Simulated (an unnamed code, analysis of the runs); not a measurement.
# From contact to tunnelling in a linear Na chain, part 2 of 3

Wanted: the passage from contact to tunnelling in a linear Na chain.

unnamed code; DFT revPBE, plane waves, PAW; relaxation of a chain's period (the session's first sound run).

So far. Step 2 (Relaxing the period): The cell's length comes to 3.436 Å with no moment. Step 3 (Bands of the perfect wire): At the computed energy nearest the Fermi level there are 1 channel a spin, and the thermal average gives 1.000 G₀.

## (4) Transmission, stretch of the bond -0.2 Å

This step: DFT revPBE, plane waves, PAW; transmission of a junction in a chain (unnamed code).

System of this step: linear Na chain. The cell holds 12 atoms: 12 Na. Cell: a = 7.500 Å, b = 7.500 Å, c = 41.030 Å, α = 90.0°, β = 90.0°, γ = 90.0°. Vacuum lies along a and b. The structure's axis is c.

The cell is now read as a scatterer between two semi-infinite leads, named by two sites one period apart. The scattering states in its self-consistent potential are matched to the leads' states at each energy. One point across is taken, as for a wire in vacuum.

input.yaml

```yaml
crystal:
  lattice:
    - [7.5, 0.0, 0.0]
    - [0.0, 7.5, 0.0]
    - [0.0, 0.0, 41.0299294594]
  atoms:
    - { symbol: Na, position: [0.5, 0.5, 0.0] }
    - { symbol: Na, position: [0.5, 0.5, 0.083739541] }
    - { symbol: Na, position: [0.5, 0.5, 0.167479082] }
    - { symbol: Na, position: [0.5, 0.5, 0.251218623] }
    - { symbol: Na, position: [0.5, 0.5, 0.334958163] }
    - { symbol: Na, position: [0.5, 0.5, 0.418697704] }
    - { symbol: Na, position: [0.5, 0.5, 0.497562755] }
    - { symbol: Na, position: [0.5, 0.5, 0.581302296] }
    - { symbol: Na, position: [0.5, 0.5, 0.665041837] }
    - { symbol: Na, position: [0.5, 0.5, 0.748781377] }
    - { symbol: Na, position: [0.5, 0.5, 0.832520918] }
    - { symbol: Na, position: [0.5, 0.5, 0.916260459] }
kpoints:
  mp_grid: { grid: [1, 1, 3] }
scf:
  occupations: { method: fermi_dirac, width: 0.05 }
hamiltonian:
  xc: revpbe
output:
  transmission:
    e_range: [-2, 2]
    de: 0.035
    kmesh: [1, 1]
    reduced_basis: true
    leads: [[11, 0]]
  dos: { projected: true, e_range: [-4, 3] }
  write_potential: true
  write_density: true
  volumetric_format: npy
```

Launch:

```sh
> dft run input.yaml --threads 4 --pin off --max-ram 8192MiB --backend cpu --events-out ev --progress --plain --runs-dir out
```

Numbers of over 12 decimals in the logs are rounded to 6 here.

The log of the run:

```text
[...]
Crystal: 12 atoms, lattice volume = 2307.934 Å³
Basis set: ecut = 420 eV, 45145 PW (Γ)
Bands: 66, of which v1, the nominal top of the filled ones, is band 54 counted from 1 (53 counted from 0)
Symmetry: 16 space group operations
[...]
k-points: 2 of 3
[...]
SCF iter   1: F=—  HF=-17855.525020 eV  |F-HF|=—  |Δ(HF+E_count)|=         —  Δρ=1.14e-3  dr2=2.01e-1  ethr=1.77e-3  ⟨swp⟩=8.5  Hψ=545  notcnv=0  defer=1
[...]
SCF iter   8: F=-17855.484871 eV  HF=-17855.484871 eV  |F-HF|=1.40e-8  |Δ(HF+E_count)|=   1.10e-7  Δρ=2.86e-7  dr2=4.40e-9  ethr=9.26e-11  ⟨swp⟩=51.0  Hψ=770  notcnv=0
SCF 1 converged in 8 iterations: F = -17855.484871 eV  dr2 = 4.40e-9
[...]
transmission: 52 of 312 steps passed
transmission: 104 of 312 steps passed
[...]
transmission: 312 of 312 steps passed
WARN: The input density's exchange-correlation potential varies sharply where the density is thin. Do not read a vacuum level from v_tot or v_xc, or from such a field of the output density. On a cell that repeats whose density bears no net charge and no dipole along the vacuum's axis use v_es (v_loc + v_h of the components); under efield.dipole_correction with no amplitude use v_es + v_field, which holds any external [...]
SCF converged after 8 iterations
Free energy (F): -17855.484871 eV
[...]
Internal energy: -17855.420895 eV  (E = F + TS)
E sigma→0 (E₀):  -17855.452883 eV
Entropy (-TS):   -0.063976 eV (-5.331 meV/atom)
Fermi energy:    -2.139375 eV
[...]
--- Band table (eV) ---
  k-point 0: bands = [... 50 lower, -2.8570, -2.5979, -2.5854, -2.1460, -2.1366, -1.5256, -1.5157, -0.7518, ... 8 higher]
  k-point 1: bands = [... 50 lower, -2.7938, -2.7022, -2.4611, -2.3106, -1.9529, -1.7456, -1.2787, -1.0212, ... 8 higher]
--- Transmission ---
  basis      : 497 plane waves across, 52 finite elements along
  points     : 1, standing for a mesh of 1 x 1
[...]
crystal 0  : Na1, at the sites [11, 0], period 3.4358 Å, over 41.23 Å; its Hamiltonian steps by up to 0.5 meV
[...]
filled         : 1.4 meV over the level at which it is neutral
    channels       : 1.000000e0 a spin
[...]
junction   : crystal 0 to crystal 0, -1.72 to 35.88 Å
    transmission   : 9.969850e-1 a spin
    error estimate : 1.790234e-4 a spin from the reduction of the transverse basis, at the most 1.439933e-3 at -0.705000 eV
    conductance    : 1.3732e14 S/m² at 300 K (1.3732e14 on every other energy)
    error estimate : 0.0 % from the energy spacing and 0.0 % from band edges of the leads and from resonances (wavevectors taken as independent; lower de), 0.0 % from the reduction of the transverse basis, 0.0 % from the steps of its leads' Hamiltonians or their offsets (lay more layers), 0.0 % from the distance to neutral
    resistance     : 2.2346e-5 Ω µm² beyond half of each lead's own
```

Elapsed: 25 s, on 4 threads of Arm Neoverse V1, shared host; peak memory 1.9 GiB.

This step gave:

```
energy at zero smearing                                      : -17855.4529 eV
transmission at the energy nearest the Fermi level, one spin : 0.9970
step of the lead's Hamiltonian                               : 0.5 meV
conductance of the junction                                  : 0.9969 G₀
```

Table of transmission, one spin by energy, zero at the Fermi level:

energy (eV), transmission, one spin and a bar:
```
   -2.000       0.00 
   -1.895       0.00 
   -1.790       0.00 
   -1.685       0.00 
   -1.615       0.00 
   -1.510       0.00 
   -1.405       0.00 
   -1.300       0.00 
   -1.195       0.00 
   -1.090       0.00 
   -0.985       0.00 
   -0.915       0.00 
   -0.810       0.00 
   -0.705       0.95 ############################
   -0.600       0.98 #############################
   -0.495       0.99 ##############################
   -0.390       0.99 ##############################
   -0.285       0.99 ##############################
   -0.215       0.99 ##############################
   -0.110       1.00 ##############################
   -0.005       1.00 ##############################
    0.100       1.00 ##############################
    0.205       1.00 ##############################
    0.310       1.00 ##############################
    0.415       1.00 ##############################
    0.485       1.00 ##############################
    0.590       1.00 ##############################
    0.695       1.00 ##############################
    0.800       1.00 ##############################
    0.905       1.00 ##############################
    1.010       1.00 ##############################
    1.115       1.00 ##############################
    1.185       1.00 ##############################
    1.290       1.00 ##############################
    1.395       1.00 ##############################
    1.500       1.00 ##############################
    1.605       1.00 ##############################
    1.710       1.00 ##############################
    1.815       1.00 ##############################
    1.885       0.99 ##############################
```

Table of open channels of the lead, one spin by energy, zero at the Fermi level:

```tsv
energy (eV)	open channels of the lead, one spin
-0.810	0
-0.600	1
-0.390	1
-0.215	1
-0.005	1
0.205	1
0.415	1
0.590	1
0.800	1
1.010	1
1.185	1
1.395	1
1.605	1
1.815	1
```

Projected DOS an atom over height of the atomic layer and energy from the Fermi level. Layers: Na Na Na Na Na Na Na Na Na Na Na Na (hydrogen named only where alone); broadened by a Gaussian of 0.15 eV, since few k-points sample the long cell.

Ten even steps from '0' (0.00 states/eV) to '9' (1.37 states/eV), each cell a mean:
```
222222222222
222222222222
222222222222
333333333333
333333333333
444443344444
555454454555
666665566666
999989989999
666667766666
000011110000
000000000000
000000000000
000000000000
000000000000
000000000000
000000000000
000000000000
000000000000
000000000000
000000000000
000000000000
```
Columns: height of the atomic layer (Å) from 3.4e-9 to 37.6; rows upwards: energy from the Fermi level (eV) from -3.98 to 1.47.

By hand: the program gives 1.3732 × 10^14 S/m² over the cell's cross-section of 56.25 Å² = 5.625 × 10^-19 m², so one cell conducts 7.724 × 10^-5 S. Divided by G0 = 2e²/h = 7.748 × 10^-5 S this is 0.997 G0, a resistance of 12.9 kΩ.

The conductance is 0.997 G₀, with 1 channel a spin open in the lead. The lead's Hamiltonian steps by 0.5 meV, which the program lets pass, though it counts in the error estimate.

## (5) Transmission, stretch of the bond 0.3 Å

The bond is now opened by 0.3 Å, the other bonds kept.

The cell differs from the one that the last finished run ended in (c 41.030 → 41.530 Å).

input.yaml, the sections that differ from step 4:

```yaml
crystal:
  lattice:
    - [7.5, 0.0, 0.0]
    - [0.0, 7.5, 0.0]
    - [0.0, 0.0, 41.5299294594]
  atoms:
    - { symbol: Na, position: [0.5, 0.5, 0.0] }
    - { symbol: Na, position: [0.5, 0.5, 0.082731358] }
    - { symbol: Na, position: [0.5, 0.5, 0.165462716] }
    - { symbol: Na, position: [0.5, 0.5, 0.248194074] }
    - { symbol: Na, position: [0.5, 0.5, 0.330925431] }
    - { symbol: Na, position: [0.5, 0.5, 0.413656789] }
    - { symbol: Na, position: [0.5, 0.5, 0.503611853] }
    - { symbol: Na, position: [0.5, 0.5, 0.586343211] }
    - { symbol: Na, position: [0.5, 0.5, 0.669074569] }
    - { symbol: Na, position: [0.5, 0.5, 0.751805926] }
    - { symbol: Na, position: [0.5, 0.5, 0.834537284] }
    - { symbol: Na, position: [0.5, 0.5, 0.917268642] }
# kpoints, scf, hamiltonian, output: as in step 4
```

The log of the run:

```text
[...]
Crystal: 12 atoms, lattice volume = 2336.059 Å³
Basis set: ecut = 420 eV, 45707 PW (Γ)
Bands: 66, of which v1, the nominal top of the filled ones, is band 54 counted from 1 (53 counted from 0)
Symmetry: 16 space group operations
[...]
k-points: 2 of 3
[...]
SCF iter   1: F=—  HF=-17855.521804 eV  |F-HF|=—  |Δ(HF+E_count)|=         —  Δρ=1.13e-3  dr2=1.99e-1  ethr=1.77e-3  ⟨swp⟩=7.5  Hψ=542  notcnv=0  defer=1
[...]
SCF iter   8: F=-17855.484627 eV  HF=-17855.484627 eV  |F-HF|=1.99e-8  |Δ(HF+E_count)|=   1.88e-7  Δρ=4.22e-7  dr2=1.57e-8  ethr=9.26e-11  ⟨swp⟩=46.0  Hψ=718  notcnv=0
SCF 1 converged in 8 iterations: F = -17855.484627 eV  dr2 = 1.57e-8
[...]
transmission: 52 of 312 steps passed
transmission: 104 of 312 steps passed
[...]
transmission: 312 of 312 steps passed
[...]
SCF converged after 8 iterations
Free energy (F): -17855.484627 eV
[...]
Internal energy: -17855.419473 eV  (E = F + TS)
E sigma→0 (E₀):  -17855.452050 eV
Entropy (-TS):   -0.065154 eV (-5.430 meV/atom)
Fermi energy:    -2.150471 eV
[...]
--- Band table (eV) ---
  k-point 0: bands = [... 50 lower, -2.8488, -2.6020, -2.5825, -2.1603, -2.1447, -1.5549, -1.5371, -0.7953, ... 8 higher]
  k-point 1: bands = [... 50 lower, -2.7901, -2.6998, -2.4650, -2.3176, -1.9687, -1.7657, -1.3094, -1.0573, ... 8 higher]
--- Transmission ---
  basis      : 497 plane waves across, 52 finite elements along
  points     : 1, standing for a mesh of 1 x 1
[...]
filled         : 1.2 meV over the level at which it is neutral
    channels       : 1.000000e0 a spin
[...]
junction   : crystal 0 to crystal 0, -1.72 to 36.38 Å
    transmission   : 9.913318e-1 a spin
[...]
conductance    : 1.3653e14 S/m² at 300 K (1.3653e14 on every other energy)
[...]
resistance     : 6.4703e-5 Ω µm² beyond half of each lead's own
```

The job ended after 23 s (4 threads; peak memory 1.9 GiB).

Numbers from this step:

```
energy at zero smearing                                      : -17855.4521 eV
transmission at the energy nearest the Fermi level, one spin : 0.9913
step of the lead's Hamiltonian                               : 0.7 meV
conductance of the junction                                  : 0.9912 G₀
```

Transmission, one spin against energy, zero at the Fermi level:

```tsv
energy (eV)	transmission, one spin
-2.000	0
-1.790	0
-1.615	0
-1.405	0
-1.195	0
-0.985	0
-0.810	0
-0.600	0.942
-0.390	0.975
-0.215	0.985
-0.005	0.991
0.205	0.990
0.415	0.990
0.590	0.993
0.800	0.996
1.010	0.998
1.185	0.999
1.395	1.000
1.465	1.000
1.605	1.000
1.815	0.994
```

Projected DOS an atom over height of the atomic layer and energy from the Fermi level. Layers: Na Na Na Na Na Na Na Na Na Na Na Na (hydrogen named only where alone); broadened by a Gaussian of 0.15 eV, since few k-points sample the long cell.

Ten even steps from '0' (0.00 states/eV) to '9' (1.49 states/eV), each cell a mean:
```
222221122222
222222222222
222222222222
333333333333
333333333333
333434434333
444445544444
666567765666
998998899899
555554455555
000000000000
000000000000
000000000000
000000000000
000000000000
000000000000
000000000000
000000000000
000000000000
000000000000
000000000000
000000000000
```
Columns: height of the atomic layer (Å) from 3.5e-9 to 38.1; rows upwards: energy from the Fermi level (eV) from -3.98 to 1.47.

The conductance is 0.991 G₀, with 1 channel a spin open in the lead. The conductance is 0.99 times that of the last run that gave one. The lead's Hamiltonian steps by 0.7 meV, which the program lets pass, though it counts in the error estimate.

## (6) Conductance and thermopower from T(E)

This step: Landauer integrals over the computed T(E), interpolated linearly between its energies (analysis of the runs above).

Conductance and thermopower are moments of T(E) over the thermal window; sliding the window along E stands for a gate that leaves T(E) rigid.

Numbers from this step:

- conductance at 300 K, interpolated from T(E): 0.9911 G₀
- thermopower at 300 K: -0.03892 μV/K
- Lorenz number over L0: 0.9988

T(E) held rigid; rough near sharp steps of T(E). Conductance at 300 K against shift of the leads' level:

```tsv
shift of the leads' level (eV)	conductance at 300 K (G₀)
-0.90	0.0120
-0.80	0.322
-0.65	0.909
-0.55	0.953
-0.40	0.973
-0.30	0.980
-0.15	0.988
-0.05	0.991
0.05	0.991
0.20	0.990
0.30	0.990
0.45	0.991
0.55	0.992
0.70	0.995
0.80	0.996
0.90	0.997
1.05	0.998
1.15	0.999
1.30	1.000
1.40	1.000
1.55	1.000
1.65	0.999
```

T(E) held rigid; rough near sharp steps of T(E). Table of thermopower at 300 K by shift of the leads' level:

```tsv
shift of the leads' level (eV)	thermopower at 300 K (μV/K)
-0.90	-440
-0.85	-279
-0.75	-56.7
-0.70	-20.1
-0.60	-3.51
-0.55	-1.95
-0.50	-1.22
-0.40	-0.625
-0.35	-0.525
-0.30	-0.469
-0.20	-0.352
-0.15	-0.273
-0.05	-0.108
0.00	-0.0389
0.05	0.0135
0.15	0.0583
0.20	0.0509
0.25	0.0277
0.35	-0.0411
0.40	-0.0734
0.50	-0.112
0.55	-0.117
0.60	-0.114
0.70	-0.0948
0.75	-0.0840
0.80	-0.0745
0.90	-0.0615
0.95	-0.0579
1.05	-0.0541
1.10	-0.0524
1.15	-0.0500
1.25	-0.0415
1.30	-0.0347
1.35	-0.0262
1.45	-0.00335
1.50	0.0123
1.60	0.0612
1.65	0.104
```

The two levels move by half the bias each and T(E) is held rigid. Current from the zero-bias T(E) against bias:

```tsv
bias (V)	current from the zero-bias T(E) (μA)
0.000	0
0.100	7.68
0.200	15.4
0.300	23.0
0.400	30.7
0.500	38.3
0.600	46.0
0.700	53.6
0.800	61.2
0.900	68.8
1.000	76.4
1.100	84.0
1.200	91.5
1.300	98.9
1.400	106
1.500	113
1.600	119
1.700	123
1.800	127
1.900	131
2.000	135
```

By hand, Mott's formula: S = −(π²k²T/3e) d ln T/dE, and π²k²T/3e = 7.33 μV/K × eV at 300 K. The computed T is 0.991 at -0.075 eV and 0.991 at +0.065 eV, so d ln T/dE ≈ 0.00544 per eV and S ≈ -0.0399 μV/K, against -0.0389 from the integrals.

The thermopower is -0.0389 μV/K. The Lorenz ratio is 1.00, where the Wiedemann-Franz law gives 1. Moving the level by up to 0.1 eV either way gives -0.19 to 0.046 μV/K.

## (7) Transmission between the leads, stretch of the bond 0.7 Å

This step: DFT revPBE, plane waves, PAW; transmission of a junction in a chain (unnamed code).

The bond is now opened by 0.7 Å, the other bonds kept.

The cell differs from the one that the last finished run ended in (c 41.530 → 41.930 Å).

input.yaml, the sections that differ from step 5:

```yaml
crystal:
  lattice:
    - [7.5, 0.0, 0.0]
    - [0.0, 7.5, 0.0]
    - [0.0, 0.0, 41.9299294594]
  atoms:
    - { symbol: Na, position: [0.5, 0.5, 0.0] }
    - { symbol: Na, position: [0.5, 0.5, 0.081942123] }
    - { symbol: Na, position: [0.5, 0.5, 0.163884247] }
    - { symbol: Na, position: [0.5, 0.5, 0.24582637] }
    - { symbol: Na, position: [0.5, 0.5, 0.327768494] }
    - { symbol: Na, position: [0.5, 0.5, 0.409710617] }
    - { symbol: Na, position: [0.5, 0.5, 0.508347259] }
    - { symbol: Na, position: [0.5, 0.5, 0.590289383] }
    - { symbol: Na, position: [0.5, 0.5, 0.672231506] }
    - { symbol: Na, position: [0.5, 0.5, 0.75417363] }
    - { symbol: Na, position: [0.5, 0.5, 0.836115753] }
    - { symbol: Na, position: [0.5, 0.5, 0.918057877] }
# kpoints, scf, hamiltonian, output: as in step 5
```

The log of the run:

```text
[...]
Crystal: 12 atoms, lattice volume = 2358.559 Å³
Basis set: ecut = 420 eV, 46181 PW (Γ)
Bands: 66, of which v1, the nominal top of the filled ones, is band 54 counted from 1 (53 counted from 0)
Symmetry: 16 space group operations
[...]
k-points: 2 of 3
[...]
basis      : 497 plane waves across, 53 finite elements along
  points     : 1, standing for a mesh of 1 x 1
[...]
filled         : 1.1 meV over the level at which it is neutral
    channels       : 1.000000e0 a spin
[...]
junction   : crystal 0 to crystal 0, -1.72 to 36.78 Å
    transmission   : 9.468111e-1 a spin
[...]
conductance    : 1.3028e14 S/m² at 300 K (1.3027e14 on every other energy)
[...]
resistance     : 4.1597e-4 Ω µm² beyond half of each lead's own
[key lines of the parts left out:]
SCF converged after 8 iterations
Free energy (F): -17855.438016 eV
Fermi energy:    -2.156156 eV
```

Wall time 29 s (4 threads); peak memory 2 GiB; 1.7 min of CPU time.

The conductance is 0.946 G₀, with 1 channel a spin open in the lead. The conductance is 0.95 times that of the last run that gave one. The lead's Hamiltonian steps by 1.4 meV, which the program lets pass, though it counts in the error estimate.

## (8) Transmission, stretch of the bond 1.2 Å

The bond is now opened by 1.2 Å, the other bonds kept.

The cell differs from the one that the last finished run ended in (c 41.930 → 42.430 Å).

input.yaml, the sections that differ from step 7:

```yaml
crystal:
  lattice:
    - [7.5, 0.0, 0.0]
    - [0.0, 7.5, 0.0]
    - [0.0, 0.0, 42.4299294594]
  atoms:
    - { symbol: Na, position: [0.5, 0.5, 0.0] }
    - { symbol: Na, position: [0.5, 0.5, 0.080976506] }
    - { symbol: Na, position: [0.5, 0.5, 0.161953013] }
    - { symbol: Na, position: [0.5, 0.5, 0.242929519] }
    - { symbol: Na, position: [0.5, 0.5, 0.323906026] }
    - { symbol: Na, position: [0.5, 0.5, 0.404882532] }
    - { symbol: Na, position: [0.5, 0.5, 0.514140962] }
    - { symbol: Na, position: [0.5, 0.5, 0.595117468] }
    - { symbol: Na, position: [0.5, 0.5, 0.676093974] }
    - { symbol: Na, position: [0.5, 0.5, 0.757070481] }
    - { symbol: Na, position: [0.5, 0.5, 0.838046987] }
    - { symbol: Na, position: [0.5, 0.5, 0.919023494] }
# kpoints, scf, hamiltonian, output: as in step 7
```

The log of the run:

```text
[...]
Crystal: 12 atoms, lattice volume = 2386.684 Å³
Basis set: ecut = 420 eV, 46701 PW (Γ)
Bands: 66, of which v1, the nominal top of the filled ones, is band 54 counted from 1 (53 counted from 0)
Symmetry: 16 space group operations
[...]
k-points: 2 of 3
[...]
basis      : 497 plane waves across, 53 finite elements along
  points     : 1, standing for a mesh of 1 x 1
[...]
filled         : 1.1 meV over the level at which it is neutral
    channels       : 1.000000e0 a spin
[...]
junction   : crystal 0 to crystal 0, -1.72 to 37.28 Å
    transmission   : 8.300855e-1 a spin
[...]
conductance    : 1.1395e14 S/m² at 300 K (1.1392e14 on every other energy)
[...]
resistance     : 1.5163e-3 Ω µm² beyond half of each lead's own
[key lines of the parts left out:]
SCF converged after 8 iterations
Free energy (F): -17855.370928 eV
Fermi energy:    -2.160269 eV
```

The job ended after 24 s (4 threads; peak memory 2 GiB; 88 s of CPU time).

Transmission, one spin against energy, zero at the Fermi level:

```tsv
energy (eV)	transmission, one spin
-2.000	0
-1.895	0
-1.790	0
-1.685	0
-1.615	0
-1.510	0
-1.405	0
-1.300	0
-1.195	0
-1.090	0
-0.985	0
-0.915	0
-0.810	0
-0.705	0.255
-0.600	0.429
-0.495	0.556
-0.390	0.634
-0.285	0.701
-0.215	0.749
-0.110	0.807
-0.005	0.830
0.100	0.822
0.205	0.804
0.310	0.798
0.415	0.810
0.485	0.825
0.590	0.853
0.695	0.879
0.800	0.900
0.905	0.918
1.010	0.934
1.115	0.951
1.185	0.962
1.290	0.978
1.395	0.990
1.500	0.998
1.570	1.000
1.605	1.000
1.710	0.991
1.815	0.954
1.885	0.887
```

The conductance is 0.827 G₀, with 1 channel a spin open in the lead. The conductance is 0.87 times that of the last run that gave one. The lead's Hamiltonian steps by 2.4 meV, which the program lets pass, though it counts in the error estimate.

(Part 2 of 3 ends here.)

[Logs are printed without paths, hosts, clocks, repeated set-up lines and the standing remarks that a program may print on its own settings, such as how far it seeks lower states.]

[Hosts, paths, dates, database ids (printed as entryN), source tags and the programs' standing remarks are cut or masked in the printed files.]
